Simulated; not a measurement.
# InAs wire along [110], 24 atoms a period, H-terminated: bands by functional and under strain

Aim: is the InAs wire along [110], 24 atoms a period, H-terminated a metal or a semiconductor?

Main program and level: unnamed code; DFT PBE, plane waves, PAW; relaxation of a wire's period; PAW set soft_1, in the first sound run; inputs show where later runs differ.

## 1. Starting point

The cell holds 40 atoms: 16 H, 12 In and 12 As. Its edges and angles: a = 22.650 Å, b = 20.649 Å, c = 4.377 Å, α = 90.0°, β = 90.0°, γ = 90.0°. Vacuum lies along a and b. The structure's axis is c.

## 2. Relaxing the period

Band widths follow the bond lengths, so the wire is relaxed first. The atoms and the third cell vector are free; the box across stays fixed as vacuum. A Fermi-Dirac smearing is set since the result may be a metal. The pressure printed is a third of the stress's trace over the whole box, vacuum included; only the stress along the axis is relaxed.

The input, input.yaml:

```yaml
crystal:
  lattice:
    - [22.65, 0.0, 0.0]
    - [0.0, 20.649, 0.0]
    - [0.0, 0.0, 4.3769909755]
  atoms:
    - { symbol: H, position: [0.150110375, 0.517396426, 0.0] }
    - { symbol: In, position: [0.195482714, 0.447012199, 0.0] }
    - { symbol: As, position: [0.400449602, 0.552997742, 0.0] }
    - { symbol: As, position: [0.400449602, 0.764968829, 0.0] }
    - { symbol: H, position: [0.439959223, 0.826258465, 0.0] }
    - { symbol: In, position: [0.468771898, 0.658983286, 0.0] }
    - { symbol: In, position: [0.468771898, 0.447012199, 0.0] }
    - { symbol: As, position: [0.673738785, 0.552997742, 0.0] }
    - { symbol: As, position: [0.673738785, 0.764968829, 0.0] }
    - { symbol: H, position: [0.713248406, 0.826258465, 0.0] }
    - { symbol: In, position: [0.742061081, 0.658983286, 0.0] }
    - { symbol: In, position: [0.742061081, 0.447012199, 0.0] }
    - { symbol: H, position: [0.224295389, 0.658983286, 0.210858508] }
    - { symbol: H, position: [0.78743342, 0.658983286, 0.332046358] }
    - { symbol: As, position: [0.26380501, 0.658983286, 0.5] }
    - { symbol: As, position: [0.26380501, 0.447012199, 0.5] }
    - { symbol: H, position: [0.286754967, 0.270642428, 0.5] }
    - { symbol: H, position: [0.286754967, 0.835353057, 0.5] }
    - { symbol: In, position: [0.332127306, 0.341026655, 0.5] }
    - { symbol: In, position: [0.332127306, 0.552997742, 0.5] }
    - { symbol: In, position: [0.332127306, 0.764968829, 0.5] }
    - { symbol: As, position: [0.537094193, 0.235041112, 0.5] }
    - { symbol: As, position: [0.537094193, 0.658983286, 0.5] }
    - { symbol: As, position: [0.537094193, 0.447012199, 0.5] }
    - { symbol: H, position: [0.56004415, 0.835353057, 0.5] }
    - { symbol: H, position: [0.576603814, 0.173751475, 0.5] }
    - { symbol: In, position: [0.605416489, 0.341026655, 0.5] }
    - { symbol: In, position: [0.605416489, 0.552997742, 0.5] }
    - { symbol: In, position: [0.605416489, 0.764968829, 0.5] }
    - { symbol: As, position: [0.810383377, 0.447012199, 0.5] }
    - { symbol: H, position: [0.849892998, 0.385722562, 0.5] }
    - { symbol: H, position: [0.849892998, 0.508301835, 0.5] }
    - { symbol: H, position: [0.78743342, 0.658983286, 0.667953642] }
    - { symbol: H, position: [0.224295389, 0.658983286, 0.789141492] }
    - { symbol: H, position: [0.150110375, 0.376627971, 0.0] }
    - { symbol: As, position: [0.400449602, 0.341026655, 0.0] }
    - { symbol: H, position: [0.423399558, 0.164656884, 0.0] }
    - { symbol: In, position: [0.468771898, 0.235041112, 0.0] }
    - { symbol: As, position: [0.673738785, 0.341026655, 0.0] }
    - { symbol: H, position: [0.713248406, 0.279737019, 0.0] }
kpoints:
  mp_grid: { grid: [1, 1, 19] }
scf:
  occupations: { method: fermi_dirac, width: 0.05 }
hamiltonian:
  xc: pbe
  pseudopotentials: { kind: paw, paw: { folder: soft_1 } }
relax:
  cell: { fix: [a, b, alpha, beta, gamma] }
  max_steps: 45
  f_tol: 0.03
```

Command:

```sh
$ dft run input.yaml --threads 4 --pin off --max-ram 16384MiB --backend cpu --events-out ev --progress --plain --runs-dir out
```

Numbers of over 12 decimals in the logs are rounded to 6 here.

What it wrote:

```text
Engine: dft, aarch64-unknown-linux-gnu
Pseudopotentials: kind: paw
Pseudopotential: H, paw, valence charge 1, recommended cutoff 420 eV (normal), soft_1/H.paw
Pseudopotential: In, paw, valence charge 13, recommended cutoff 420 eV (normal), soft_1/In.paw
Pseudopotential: As, paw, valence charge 15, recommended cutoff 420 eV (normal), soft_1/As.paw
Functional definition: PBE
  parameter kappa = 0.804
  parameter beta = 0.066725
  exchange = pbe_x(kappa = kappa, mu = beta*pi^2/3)
  correlation = pbe_c(beta = beta)
Crystal: 40 atoms, lattice volume = 2047.118 Å³
Basis set: ecut = 420 eV, 40045 PW (Γ), exchange–correlation on 320×288×60 points (8 copies of the dense FFT grid, shifted against one another)
Bands: 216, of which v1, the nominal top of the filled ones, is band 176 counted from 1 (175 counted from 0)
Symmetry: 2 space group operations
Space group: Pm (ITA 6), of the structure as read, at distance tolerance 1.3e-4 Å
k-points: 10 of 19
Non-local potential: H, projectors of the file, l = 0: 2, l = 1: 1
Non-local potential: In, projectors of the file, l = 0: 2, l = 1: 2, l = 2: 2, l = 3: 1
Non-local potential: As, projectors of the file, l = 0: 2, l = 1: 2, l = 2: 3, l = 3: 1
PAW form: soft (Blöchl's): semilocal exchange-correlation on the pseudo side does not see the compensation charge
PAW one-centre angular grid: H, 110 points (default); XC on 64 Gauss nodes
PAW one-centre angular grid: In, 590 points (default); XC on 64 Gauss nodes
PAW one-centre angular grid: As, 590 points (default); XC on 64 Gauss nodes
Initial density: superposition of atomic densities (neutral atoms: chi_scale 0, normalization atom)
Initial wavefunctions: pseudopotential atomic-orbital guess
Functional: x = pbe(κ = 0.804, μ = 0.219515), c = pbe(β = 0.066725)
SCF iter   1: F=—  HF=-125706.913289 eV  |F-HF|=—  |Δ(HF+E_count)|=         —  Δρ=2.92e-2  dr2=2.44e1  ethr=3.10e-3  ⟨swp⟩=6.0  Hψ=8747  notcnv=0  defer=151
preconditioner: auto → Resta (q_TF=auto, 2.035 Å⁻¹)  ε∞=1.9  [insulator: Δε(μ)=0.945 eV  Ē_g=13.018 eV  σ=0.050 eV  W_gap=1.00  n_scr=308 (ndim 8)  ℏωp=12.5 eV  f_vac=0.540  D(μ)=0.00/eV (n_scr^D=0)  ε∞_Penn≈1.9  vacuum switching on, ρ_ref=1.2e-2 e/Å³]
SCF iter   2: F=—  HF=-125700.730362 eV  |F-HF|=—  |Δ(HF+E_count)|=    6.18e0  Δρ=1.20e-2  dr2=5.32e0  ethr=3.10e-3  ⟨swp⟩=3.1  Hψ=3514  notcnv=0  defer=332
preconditioner: auto → LDOS  [metal: Δε(μ)=0.035 eV  Ē_g=13.234 eV  σ=0.050 eV  W_gap=0.17  n_scr=308 (ndim 8)  ℏωp=12.5 eV  f_vac=0.552  D(μ)=2.50/eV (n_scr^D=8)  β→1.0]
SCF iter   3: F=—  HF=-125700.295808 eV  |F-HF|=—  |Δ(HF+E_count)|=   4.35e-1  Δρ=4.56e-3  dr2=2.75e0  ethr=1.51e-3  ⟨swp⟩=3.0  Hψ=3193  notcnv=0  defer=261
SCF iter   4: F=—  HF=-125699.970881 eV  |F-HF|=—  |Δ(HF+E_count)|=   3.25e-1  Δρ=2.33e-3  dr2=9.15e-1  ethr=7.82e-4  ⟨swp⟩=4.2  Hψ=4329  notcnv=0  defer=273
SCF iter   5: F=—  HF=-125699.824580 eV  |F-HF|=—  |Δ(HF+E_count)|=   1.46e-1  Δρ=8.09e-4  dr2=7.10e-2  ethr=2.60e-4  ⟨swp⟩=3.7  Hψ=2559  notcnv=0  defer=284
SCF iter   6: F=—  HF=-125699.815294 eV  |F-HF|=—  |Δ(HF+E_count)|=   9.29e-3  Δρ=2.46e-4  dr2=1.98e-3  ethr=2.02e-5  ⟨swp⟩=2.4  Hψ=2568  notcnv=0  defer=277
SCF iter   7: F=—  HF=-125699.815683 eV  |F-HF|=—  |Δ(HF+E_count)|=   3.89e-4  Δρ=9.57e-5  dr2=2.59e-4  ethr=5.62e-7  ⟨swp⟩=2.1  Hψ=3222  notcnv=0  defer=274
SCF iter   8: F=—  HF=-125699.815798 eV  |F-HF|=—  |Δ(HF+E_count)|=   1.14e-4  Δρ=3.63e-5  dr2=6.58e-5  ethr=7.35e-8  ⟨swp⟩=2.0  Hψ=3000  notcnv=0  defer=274
SCF iter   9: F=—  HF=-125699.815938 eV  |F-HF|=—  |Δ(HF+E_count)|=   1.41e-4  Δρ=1.36e-5  dr2=9.89e-6  ethr=1.87e-8  ⟨swp⟩=2.0  Hψ=3193  notcnv=0  defer=276
SCF iter  10: F=—  HF=-125699.815941 eV  |F-HF|=—  |Δ(HF+E_count)|=   2.42e-6  Δρ=6.50e-6  dr2=1.22e-6  ethr=2.81e-9  ⟨swp⟩=2.0  Hψ=2656  notcnv=0  defer=276
SCF iter  11: F=—  HF=-125699.815942 eV  |F-HF|=—  |Δ(HF+E_count)|=   1.40e-6  Δρ=3.26e-6  dr2=4.08e-7  ethr=3.47e-10  ⟨swp⟩=2.0  Hψ=2900  notcnv=0  defer=276
SCF iter  12: F=-125699.815943 eV  HF=-125699.815943 eV  |F-HF|=9.57e-8  |Δ(HF+E_count)|=   4.08e-7  Δρ=1.34e-6  dr2=5.24e-8  ethr=2.84e-11  ⟨swp⟩=3.0  Hψ=7723  notcnv=0
SCF 1 converged in 12 iterations: F = -125699.815943 eV  dr2 = 5.24e-8
  greatest PAW one-centre occupation: 0.999 electrons in one spin orbital (limit 2), on the As atom at site 14 (counted from 0), in its partial waves of l = 2
relax step   1: F+E_penalty+E_count = -125699.81594280 eV  Δ(F+E_penalty+E_count) = +0.000e0 eV  max|allowed force component| = 1.188e0 eV/Å  Δτ_max = 0.0000 Å  P = -0.127 GPa  Ω = 2047.118 Å³  fix = [a, b, alpha, beta, gamma]  reactions: a -0.198, b -0.620 GPa; gamma +0.037 GPa/rad  (12 SCF iters, dr2 threshold 1.00e-7 eV, accepted)
Crystal: 40 atoms, lattice volume = 2060.420 Å³
Basis set: ecut = 420 eV, 40305 PW (Γ), exchange–correlation on 320×288×60 points (8 copies of the dense FFT grid, shifted against one another)
Initial density: handed on by an earlier stage of this run
Initial wavefunctions: those handed on with the density
iter 1 solved again at ethr=1.43e-4 eV; its pass at ethr=3.10e-3 eV (dr2=5.02e-1 eV) is discarded
SCF iter   1: F=—  HF=-125700.749974 eV  |F-HF|=—  |Δ(HF+E_count)|=         —  Δρ=4.39e-3  dr2=5.01e-1  ethr=1.43e-4  ⟨swp⟩=5.4  Hψ=9845  notcnv=0
preconditioner: auto → LDOS  [insulator: Δε(μ)=0.149 eV  Ē_g=13.149 eV  σ=0.050 eV  W_gap=0.63  n_scr=308 (ndim 8)  ℏωp=12.5 eV  f_vac=0.575  D(μ)=1.78/eV (n_scr^D=4)  ε∞_Penn≈1.9  β→1.0]
SCF iter   2: F=—  HF=-125700.847644 eV  |F-HF|=—  |Δ(HF+E_count)|=   9.77e-2  Δρ=2.58e-3  dr2=9.93e-1  ethr=1.42e-4  ⟨swp⟩=4.9  Hψ=7155  notcnv=0  defer=241
SCF iter   3: F=—  HF=-125700.665546 eV  |F-HF|=—  |Δ(HF+E_count)|=   1.82e-1  Δρ=1.09e-3  dr2=1.84e-1  ethr=1.42e-4  ⟨swp⟩=4.9  Hψ=3542  notcnv=0  defer=272
SCF iter   4: F=—  HF=-125700.633376 eV  |F-HF|=—  |Δ(HF+E_count)|=   3.22e-2  Δρ=3.41e-4  dr2=5.83e-3  ethr=5.24e-5  ⟨swp⟩=3.0  Hψ=2708  notcnv=0  defer=303
SCF iter   5: F=—  HF=-125700.632335 eV  |F-HF|=—  |Δ(HF+E_count)|=   1.04e-3  Δρ=1.37e-4  dr2=9.30e-4  ethr=1.66e-6  ⟨swp⟩=2.0  Hψ=2922  notcnv=0  defer=303
SCF iter   6: F=—  HF=-125700.632378 eV  |F-HF|=—  |Δ(HF+E_count)|=   4.37e-5  Δρ=7.31e-5  dr2=1.30e-4  ethr=2.64e-7  ⟨swp⟩=2.1  Hψ=2826  notcnv=0  defer=303
SCF iter   7: F=—  HF=-125700.632401 eV  |F-HF|=—  |Δ(HF+E_count)|=   2.31e-5  Δρ=4.05e-5  dr2=3.21e-5  ethr=3.69e-8  ⟨swp⟩=2.3  Hψ=2789  notcnv=0  defer=303
SCF iter   8: F=—  HF=-125700.632413 eV  |F-HF|=—  |Δ(HF+E_count)|=   1.17e-5  Δρ=2.04e-5  dr2=6.19e-6  ethr=9.12e-9  ⟨swp⟩=2.0  Hψ=2368  notcnv=0  defer=303
[...]
SCF iter   4: F=—  HF=-125700.973373 eV  |F-HF|=—  |Δ(HF+E_count)|=   9.31e-5  Δρ=1.72e-6  dr2=1.31e-7  ethr=1.55e-10  ⟨swp⟩=2.2  Hψ=2731  notcnv=0  defer=1
SCF iter   5: F=—  HF=-125700.973385 eV  |F-HF|=—  |Δ(HF+E_count)|=   1.24e-5  Δρ=5.77e-7  dr2=6.54e-9  ethr=3.72e-11  ⟨swp⟩=2.2  Hψ=2484  notcnv=0  defer=1
SCF iter   6: F=—  HF=-125700.973387 eV  |F-HF|=—  |Δ(HF+E_count)|=   1.76e-6  Δρ=2.32e-7  dr2=2.96e-9  ethr=1.86e-12  ⟨swp⟩=2.7  Hψ=2686  notcnv=0  defer=1
SCF iter   7: F=—  HF=-125700.973388 eV  |F-HF|=—  |Δ(HF+E_count)|=   4.51e-7  Δρ=9.06e-8  dr2=1.24e-9  ethr=1.00e-12  ⟨swp⟩=2.1  Hψ=2487  notcnv=0  defer=1
SCF iter   8: F=-125700.973388 eV  HF=-125700.973388 eV  |F-HF|=4.55e-9  |Δ(HF+E_count)|=   4.17e-8  Δρ=3.28e-8  dr2=4.57e-11  ethr=1.00e-12  ⟨swp⟩=3.0  Hψ=6399  notcnv=0
SCF 11 converged in 8 iterations: F = -125700.973388 eV  dr2 = 4.57e-11
relax step  11: F+E_penalty+E_count = -125700.97338760 eV  Δ(F+E_penalty+E_count) = -5.828e-3 eV  max|allowed force component| = 2.296e-2 eV/Å  Δτ_max = 0.0000 Å  P = -0.002 GPa  Ω = 2090.241 Å³  fix = [a, b, alpha, beta, gamma]  reactions: a -0.011, b +0.003 GPa; gamma +0.001 GPa/rad  stress off target by 2.58e-3 GPa on what of the cell is left free  SCF on the basis re-selected at this cell (its energy is not comparable with the rows above)  (8 SCF iters)
basis re-selected at this cell: Δ(F+E_penalty+E_count) = -5.828e-3 eV, ΔP = +0.002 GPa vs the last step (what re-selecting the basis moved, of the pressure what is left beyond the Pulay correction that the steps carried, after the strain that the cell walked since its last selection, with what the two solves' SCF thresholds leave and, on support functions, any second-order correction that the steps lacked; it is no m [...]
SCF converged after 8 iterations
Free energy (F): -125700.973388 eV
Harris-Foulkes:  -125700.973388 eV  (|F-HF|=4.55e-9)
Internal energy: -125700.968758 eV  (E = F + TS)
E sigma→0 (E₀):  -125700.971073 eV
Entropy (-TS):   -0.004630 eV (-0.116 meV/atom)
Fermi energy:    -0.128341 eV
--- Per-component energies (eV) ---
  E_band       = -6676.319324
  E_kinetic    = 3985.815548
  E_local      = -211073.903442  (includes V_loc(G=0)·N_el)
  E_nonlocal   = -785.036400
  E_hartree    = 104005.541465
  E_xc         = -2686.231961
  E_vxc        = -2119.231199  (∫ρ·V_xc dr)
  E_paw        = -74688.124547  (= ΣΔE_a)
  E_vpaw       = -4695.034077  (= ΣTr[D̂ρ^β])
  E_aug_tail   = -0.012428  (compensation charges beyond the density's cutoff)
  E_ewald      = 55540.983008
  E_smearing   = -0.004630  (= −TS)
  E_closure    = -0.000000  (closes the sum)
  Σ components = -125700.973388   (vs F -125700.973388, Δ=0.00e0)
--- Forces (eV/Å), atoms counted from 1 ---
  atom   1  H     -0.00616323     0.00818905     0.00000000
  atom   2  In     0.02296180     0.00910616     0.00000000
  atom   3  As    -0.00035586    -0.00106043     0.00000000
  atom   4  As    -0.00077651     0.00196605     0.00000000
  atom   5  H     -0.00136574    -0.00033275     0.00000000
  atom   6  In     0.00324880    -0.00369304     0.00000000
  atom   7  In    -0.00208351     0.00153966     0.00000000
  atom   8  As    -0.00156025     0.00001559     0.00000000
  atom   9  As     0.00111985     0.00018037     0.00000000
  atom  10  H     -0.00221347     0.00165545     0.00000000
  atom  11  In     0.00263092    -0.00203133     0.00000000
  atom  12  In     0.00161057     0.00052620     0.00000000
  atom  13  H      0.00243409     0.00063904     0.00002451
  atom  14  H     -0.00032496     0.00029415     0.00213279
  atom  15  As    -0.00240323     0.00037820     0.00000000
  atom  16  As    -0.00079092    -0.00583927     0.00000000
  atom  17  H     -0.00127040     0.00124434     0.00000000
  atom  18  H      0.00075129    -0.00014496     0.00000000
  atom  19  In     0.00161368     0.00050303     0.00000000
  atom  20  In     0.00126542     0.00071369     0.00000000
  atom  21  In    -0.00217005    -0.00036909     0.00000000
  atom  22  As     0.00157112    -0.00026640     0.00000000
  atom  23  As    -0.00288346     0.00346765     0.00000000
  atom  24  As     0.00071717     0.00031823     0.00000000
  atom  25  H     -0.00341962     0.00276311     0.00000000
  atom  26  H     -0.00226203    -0.00065957     0.00000000
  atom  27  In     0.00130744     0.00185510     0.00000000
  atom  28  In     0.00082347    -0.00373429     0.00000000
  atom  29  In     0.00415033    -0.00297543     0.00000000
  atom  30  As     0.00035006     0.00057882     0.00000000
  atom  31  H     -0.00026017    -0.00087046     0.00000000
  atom  32  H      0.00020375     0.00018781     0.00000000
  atom  33  H     -0.00032496     0.00029415    -0.00213279
  atom  34  H      0.00243409     0.00063904    -0.00002451
  atom  35  H     -0.01744836    -0.01298163     0.00000000
  atom  36  As    -0.00366512     0.00101077     0.00000000
  atom  37  H      0.00154631    -0.00028853     0.00000000
  atom  38  In     0.00069314    -0.00046549     0.00000000
  atom  39  As     0.00082399    -0.00131537     0.00000000
  atom  40  H     -0.00051353    -0.00103696     0.00000000
  max |Σ_I F_I| component: 1.90e-6 eV/Å
--- Stress (GPa, compression-positive) ---
       -0.011418      -0.000844       0.000000
       -0.000844       0.002690       0.000000
        0.000000       0.000000       0.002584
  P = ⅓ Tr σ = -0.0020 GPa (-0.020 kbar)
--- Relaxed structure (10 steps of the walk, 10 accepted, 1 SCFs on fresh bases) ---
  F+E_penalty+E_count = -125700.97338760 eV   max|allowed force component| = 2.296e-2 eV/Å   (the final SCF, on the basis selected at the relaxed cell)
  cell:  # Å, volume = 2090.2411 Å³
    - [22.65, 0, 0.0]
    - [0, 20.649, 0.0]
    - [0.0, 0.0, 4.469193]
  atoms:
    - { symbol: H, position: [0.183744, 0.542330, 0] }
    - { symbol: In, position: [0.195879, 0.458447, 0] }
    - { symbol: As, position: [0.401759, 0.547926, 0] }
    - { symbol: As, position: [0.396276, 0.754636, 0] }
    - { symbol: H, position: [0.436497, 0.813836, 0] }
    - { symbol: In, position: [0.470993, 0.652228, 0] }
    - { symbol: In, position: [0.468421, 0.441088, 0] }
    - { symbol: As, position: [0.672557, 0.563087, 0] }
    - { symbol: As, position: [0.667962, 0.754603, 0] }
    - { symbol: H, position: [0.702001, 0.818587, 0] }
    - { symbol: In, position: [0.753987, 0.663307, 0] }
    - { symbol: In, position: [0.732735, 0.455809, 0] }
    - { symbol: H, position: [0.233660, 0.653255, 0.248550] }
    - { symbol: H, position: [0.789242, 0.659355, 0.346503] }
    - { symbol: As, position: [0.278902, 0.653214, 0.5] }
    - { symbol: As, position: [0.262471, 0.437924, 0.5] }
    - { symbol: H, position: [0.293793, 0.258985, 0.5] }
    - { symbol: H, position: [0.284344, 0.837503, 0.5] }
    - { symbol: In, position: [0.330537, 0.333293, 0.5] }
    - { symbol: In, position: [0.335717, 0.534804, 0.5] }
    - { symbol: In, position: [0.331555, 0.771293, 0.5] }
    - { symbol: As, position: [0.531244, 0.239474, 0.5] }
    - { symbol: As, position: [0.536737, 0.659673, 0.5] }
    - { symbol: As, position: [0.536461, 0.448159, 0.5] }
    - { symbol: H, position: [0.558497, 0.838539, 0.5] }
    - { symbol: H, position: [0.574208, 0.182481, 0.5] }
    - { symbol: In, position: [0.600565, 0.341704, 0.5] }
    - { symbol: In, position: [0.605050, 0.554273, 0.5] }
    - { symbol: In, position: [0.602470, 0.769067, 0.5] }
    - { symbol: As, position: [0.800453, 0.449522, 0.5] }
    - { symbol: H, position: [0.843118, 0.392705, 0.5] }
    - { symbol: H, position: [0.845979, 0.503476, 0.5] }
    - { symbol: H, position: [0.789242, 0.659355, 0.653497] }
    - { symbol: H, position: [0.233660, 0.653255, 0.751450] }
    - { symbol: H, position: [0.140847, 0.399863, 0] }
    - { symbol: As, position: [0.399519, 0.337743, 0] }
    - { symbol: H, position: [0.429429, 0.154904, 0] }
    - { symbol: In, position: [0.463271, 0.230507, 0] }
    - { symbol: As, position: [0.668282, 0.348162, 0] }
    - { symbol: H, position: [0.711804, 0.291682, 0] }
```

It took 33 min on 4 threads of Arm Neoverse V1, shared host; peak memory 8.4 GiB; 2.2 h of CPU time.

The steps of the relaxation:

```tsv
step	energy less that of the first step (eV)	largest force component (eV/Å)	pressure (GPa)	volume (Å³)
1	0.0000	1.1882	-0.13	2047.12
2	-0.8165	0.4755	-0.04	2060.42
3	-1.0851	0.1957	0.01	2074.55
4	-1.1099	0.1882	-0.07	2102.03
5	-1.1365	0.1296	0.00	2087.70
6	-1.1431	0.1033	-0.01	2090.88
7	-1.1493	0.0218	-0.01	2089.69
8	-1.1505	0.0214	-0.01	2089.27
9	-1.1514	0.0262	-0.01	2089.66
10	-1.1516	0.0230	0.00	2090.24
11*	-1.1574	0.0230	0.00	2090.24
```

Relaxation steps marked * repeat the geometry before them on a plane-wave basis chosen anew for their cell, so energy and pressure can jump there.

Forces are held to the 2 operations that the run works with; a distortion that breaks them can't arise in this run.

```tsv
cell as run	before	after	change
c (Å)	4.377	4.469	+2.1 %
```

The atoms that moved most (Å, along periodic axes as changes of fractional coordinates times the final cell, across vacuum about the mean position):

```tsv
atom	dx	dy	dz	length
H1	0.762	0.515	0.000	0.919
H35	-0.210	0.480	0.000	0.524
In20	0.081	-0.376	0.000	0.384
As15	0.342	-0.119	0.000	0.362
H10	-0.255	-0.158	0.000	0.300
H34	0.212	-0.118	-0.168	0.296
H13	0.212	-0.118	0.168	0.296
H17	0.159	-0.241	0.000	0.289
```

Numbers from this step:

| Item | Value |
| --- | --- |
| energy at zero smearing | -125700.9711 eV |
| cell length along the wire | 4.469 Å |

The cell's length comes to 4.469 Å with spin left out.

(Part 1 of 4 ends here.)

[Logs are printed without paths, hosts, clocks, repeated set-up lines and the standing remarks that a program may print on its own settings, such as how far it seeks lower states.]

[Hosts, paths, dates, database ids (printed as entryN), source tags and the programs' standing remarks are cut or masked in the printed files.]
